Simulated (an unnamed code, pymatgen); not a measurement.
# Powder patterns of RbTi2 with pymatgen

Aim: the powder lines of RbTi2, from the structure by a short script. A made-up structure: cell and coordinates come from a r2SCAN relaxation of a made-up starting structure.

Library: pymatgen 2026.9.24; kinematic powder X-ray diffraction, neutral independent atoms without anomalous dispersion, Lorentz-polarisation factor of an unpolarised beam without monochromator.

## Run 1: Cu Kα (mean) X-rays, λ = 1.54184 Å

File run.py:

```python
from pymatgen.analysis.diffraction.xrd import XRDCalculator
from pymatgen.core import Lattice, Structure

s = Structure.from_spacegroup(
    "P4/mmm", Lattice.tetragonal(3.59229, 7.19241),
    ["Rb", "Ti"],
    [[0, 0, 0],
     [0, 0.5, 0.5]], tol=1e-3)
print(s.composition.formula, "|", len(s), "sites | density %.3f g/cm^3" % s.density)
calc = XRDCalculator(wavelength="CuKa", debye_waller_factors={"Rb": 0.66, "Ti": 0.73})
pat = calc.get_pattern(s, two_theta_range=(0, 65))
print("2theta      d       I   hkl x multiplicity")
for tt, d, i, hkls in zip(pat.x, pat.d_hkls, pat.y, pat.hkls):
    if i >= 2:
        print("%7.3f %7.4f %7.2f  " % (tt, d, i) + " ".join("(" + " ".join(map(str, h["hkl"])) + ")x%d" % h["multiplicity"] for h in hkls))
```

```console
$ python run.py
```

```text
Rb1 Ti2 | 3 sites | density 3.242 g/cm^3
2theta      d       I   hkl x multiplicity
 12.306  7.1924    2.55  (0 0 1)x2
 24.757  3.5962   80.76  (0 0 2)x2
 24.785  3.5923   35.92  (1 0 0)x4
 27.759  3.2137   53.55  (1 0 1)x8
 35.316  2.5415   27.46  (1 0 2)x8
 37.552  2.3951  100.00  (1 1 1)x8
 45.485  1.9941   12.78  (1 0 3)x8
 50.775  1.7981    9.49  (0 0 4)x2
 50.835  1.7961   18.90  (2 0 0)x4
 52.484  1.7435   33.94  (1 1 3)x8
 57.299  1.6079    6.09  (1 0 4)x8
 57.340  1.6069   25.10  (2 0 2)x8
 57.354  1.6065    6.07  (2 1 0)x8
 58.904  1.5679   11.14  (2 1 1)x16
 63.414  1.4668    8.75  (2 1 2)x16
```

Run time: 0.74 s on 4 threads of AMD EPYC 9R45 (Zen 5), with other jobs on the host, peak memory 0.17 GiB.

15 lines are printed; the strongest is 111 at 37.55° (d = 2.395 Å).

## Run 2: Cu Kα (mean) X-rays, λ = 1.54184 Å

File sample.cif:

```cif
data_sample
_cell_length_a 3.59229
_cell_length_b 3.59233
_cell_length_c 7.19249
_cell_angle_alpha 90.5730
_cell_angle_beta 90.0000
_cell_angle_gamma 90.0000
_space_group_name_H-M_alt 'P 1'
_space_group_IT_number 1
loop_
_space_group_symop_operation_xyz
  'x,y,z'
loop_
_atom_site_label
_atom_site_type_symbol
_atom_site_fract_x
_atom_site_fract_y
_atom_site_fract_z
_atom_site_occupancy
  Rb1 Rb 0.000000 0.000000 0.000000 1
  Ti1 Ti 0.000000 0.500000 0.500000 1
  Ti2 Ti 0.500000 0.000000 0.500000 1
```

Changes to run.py:

```diff
@@ -2 +2 @@
-from pymatgen.core import Lattice, Structure
+from pymatgen.core import Structure
@@ -4,5 +4 @@
-s = Structure.from_spacegroup(
-    "P4/mmm", Lattice.tetragonal(3.59229, 7.19241),
-    ["Rb", "Ti"],
-    [[0, 0, 0],
-     [0, 0.5, 0.5]], tol=1e-3)
+s = Structure.from_file("sample.cif")
```

```console
$ python run.py
```

```text
Rb1 Ti2 | 3 sites | density 3.242 g/cm^3
2theta      d       I   hkl x multiplicity
 12.307  7.1921    3.16  (0 0 1)x2
 24.758  3.5961  100.00  (0 0 2)x2
 24.785  3.5923   22.24  (1 0 0)x2
 24.786  3.5922   22.24  (0 1 0)x2
 27.647  3.2265   16.76  (0 1 -1)x2
 27.759  3.2137   33.16  (1 0 1)x4
 27.873  3.2008   16.40  (0 1 1)x2
 35.134  2.5542    8.63  (0 1 -2)x2
 35.316  2.5415   17.00  (1 0 2)x4
 35.499  2.5288    8.38  (0 1 2)x2
 37.466  2.4004   62.35  (1 1 -1)x4
 37.639  2.3898   61.48  (1 1 1)x4
 45.265  2.0033    4.02  (0 1 -3)x2
 45.486  1.9941    7.91  (1 0 3)x4
 45.708  1.9849    3.90  (0 1 3)x2
 50.777  1.7980   11.74  (0 0 4)x2
 50.835  1.7961   11.70  (2 0 0)x2
 50.837  1.7961   11.70  (0 2 0)x2
 52.286  1.7497   21.28  (1 1 -3)x4
 52.685  1.7373   20.74  (1 1 3)x4
 57.092  1.6133    7.89  (0 2 -2)x2
 57.301  1.6079    3.77  (1 0 4)x4
 57.341  1.6069   15.54  (2 0 2)x4
 57.354  1.6065    3.76  (2 1 0)x4
 57.356  1.6065    3.76  (1 2 0)x4
 57.593  1.6004    7.66  (0 2 2)x2
 58.783  1.5708    3.47  (1 2 -1)x4
 58.843  1.5694    3.46  (2 1 -1)x4
 58.966  1.5664    3.44  (2 1 1)x4
 59.029  1.5649    3.42  (1 2 1)x4
 63.180  1.4717    2.74  (1 2 -2)x4
 63.297  1.4692    2.72  (2 1 -2)x4
[... 2 lines left out ...]
```

Run time: 0.73 s on 4 threads of AMD EPYC 9R45 (Zen 5), on a shared host, peak memory 0.17 GiB.

34 lines are printed; the strongest is 002 at 24.76° (d = 3.596 Å), with strain component yz (engineering shear), fractional coordinates held, strain = -0.01.

## Run 3: Cu Kα (mean) X-rays, λ = 1.54184 Å

Changes to sample.cif:

```diff
@@ -3,3 +3,3 @@
-_cell_length_b 3.59233
-_cell_length_c 7.19249
-_cell_angle_alpha 90.5730
+_cell_length_b 3.59269
+_cell_length_c 7.19321
+_cell_angle_alpha 91.7187
```

```console
$ python run.py
```

```text
Rb1 Ti2 | 3 sites | density 3.243 g/cm^3
2theta      d       I   hkl x multiplicity
 12.310  7.1900    3.16  (0 0 1)x2
 24.766  3.5950  100.00  (0 0 2)x2
 24.785  3.5923   22.26  (1 0 0)x2
 24.793  3.5911   22.24  (0 1 0)x2
 27.427  3.2519   17.13  (0 1 -1)x2
 27.761  3.2135   33.18  (1 0 1)x4
 28.107  3.1748   16.05  (0 1 1)x2
 34.777  2.5796    8.90  (0 1 -2)x2
 35.322  2.5411   17.01  (1 0 2)x4
 35.871  2.5034    8.13  (0 1 2)x2
 37.299  2.4108   63.26  (1 1 -1)x4
 37.818  2.3789   60.65  (1 1 1)x4
 44.832  2.0217    4.14  (0 1 -3)x2
 45.496  1.9937    7.91  (1 0 3)x4
 46.163  1.9664    3.78  (0 1 3)x2
 50.794  1.7975   11.74  (0 0 4)x2
 50.835  1.7961   11.71  (2 0 0)x2
 50.853  1.7955   11.70  (0 2 0)x2
 51.898  1.7618   21.84  (1 1 -3)x4
 53.094  1.7249   20.22  (1 1 3)x4
 56.607  1.6259    8.13  (0 2 -2)x2
 57.316  1.6075    3.77  (1 0 4)x4
 57.344  1.6068   15.55  (2 0 2)x4
 57.358  1.6064    3.76  (2 1 0)x4
 57.371  1.6061    3.76  (1 2 0)x4
 58.110  1.5874    7.43  (0 2 2)x2
 58.552  1.5765    3.52  (1 2 -1)x4
 58.724  1.5723    3.48  (2 1 -1)x4
 59.094  1.5633    3.41  (2 1 1)x4
 59.290  1.5586    3.38  (1 2 1)x4
 62.724  1.4813    2.81  (1 2 -2)x4
 63.068  1.4740    2.76  (2 1 -2)x4
[... 2 lines left out ...]
```

Time and hardware: 0.74 s on 4 threads of AMD EPYC 9R45 (Zen 5) (shared host), peak memory 0.17 GiB.

34 lines are printed; the strongest is 002 at 24.77° (d = 3.595 Å), with strain component yz (engineering shear), fractional coordinates held, strain = -0.03.

## Run 4: Cu Kα (mean) X-rays, λ = 1.54184 Å

Changes to run.py:

```diff
@@ -2 +2 @@
-from pymatgen.core import Structure
+from pymatgen.core import Lattice, Structure
@@ -4 +4,5 @@
-s = Structure.from_file("sample.cif")
+s = Structure.from_spacegroup(
+    "P4/mmm", Lattice.tetragonal(3.55637, 7.12048),
+    ["Rb", "Ti"],
+    [[0, 0, 0],
+     [0, 0.5, 0.5]], tol=1e-3)
```

```console
$ python run.py
```

```text
Rb1 Ti2 | 3 sites | density 3.341 g/cm^3
2theta      d       I   hkl x multiplicity
 12.431  7.1205    2.56  (0 0 1)x2
 25.011  3.5602   81.17  (0 0 2)x2
 25.039  3.5564   36.13  (1 0 0)x4
 28.045  3.1816   53.80  (1 0 1)x8
 35.684  2.5161   27.51  (1 0 2)x8
 37.945  2.3712  100.00  (1 1 1)x8
 45.971  1.9742   12.76  (1 0 3)x8
 51.325  1.7801    9.44  (0 0 4)x2
 51.385  1.7782   18.81  (2 0 0)x4
 53.055  1.7261   33.77  (1 1 3)x8
 57.933  1.5918    6.07  (1 0 4)x8
 57.974  1.5908   24.95  (2 0 2)x8
 57.988  1.5905    6.05  (2 1 0)x8
 59.559  1.5522   11.09  (2 1 1)x16
 64.130  1.4521    8.71  (2 1 2)x16
```

Run time: 0.72 s on 4 threads of AMD EPYC 9R45 (Zen 5), with other jobs on the host, peak memory 0.17 GiB.

15 lines are printed; the strongest is 111 at 37.95° (d = 2.371 Å), with all axes scaled by 0.99.

## Run 5: Cu Kα (mean) X-rays, λ = 1.54184 Å

Changes to run.py:

```diff
@@ -5 +5 @@
-    "P4/mmm", Lattice.tetragonal(3.55637, 7.12048),
+    "P4/mmm", Lattice.tetragonal(3.61025, 7.22837),
```

```console
$ python run.py
```

```text
Rb1 Ti2 | 3 sites | density 3.194 g/cm^3
2theta      d       I   hkl x multiplicity
 12.245  7.2284    2.54  (0 0 1)x2
 24.632  3.6142   80.55  (0 0 2)x2
 24.659  3.6103   35.82  (1 0 0)x4
 27.618  3.2298   53.43  (1 0 1)x8
 35.134  2.5542   27.44  (1 0 2)x8
 37.358  2.4071  100.00  (1 1 1)x8
 45.246  2.0041   12.79  (1 0 3)x8
 50.505  1.8071    9.51  (0 0 4)x2
 50.564  1.8051   18.94  (2 0 0)x4
 52.203  1.7522   34.02  (1 1 3)x8
 56.988  1.6160    6.11  (1 0 4)x8
 57.029  1.6149   25.18  (2 0 2)x8
 57.042  1.6146    6.09  (2 1 0)x8
 58.582  1.5757   11.16  (2 1 1)x16
 63.062  1.4741    8.77  (2 1 2)x16
```

Time and hardware: 0.72 s on 4 threads of AMD EPYC 9R45 (Zen 5), on a shared host, peak memory 0.17 GiB.

15 lines are printed; the strongest is 111 at 37.36° (d = 2.407 Å), with all axes scaled by 1.005.

**Reading.** The cell of run 1 is tetragonal, P4/mmm. In the true structure no condition holds for general hkl: the lattice is primitive. The space group sets no further condition on zones or rows. Absences alone leave P4, P-4, P4/m, P422, P4mm, P-42m, P-4m2 and P4/mmm; intensities must choose among them.

[Logs are printed without paths, hosts, clocks, repeated set-up lines and the standing remarks that a program may print on its own settings, such as how far it seeks lower states.]

[A formula made up here can match a known compound.]
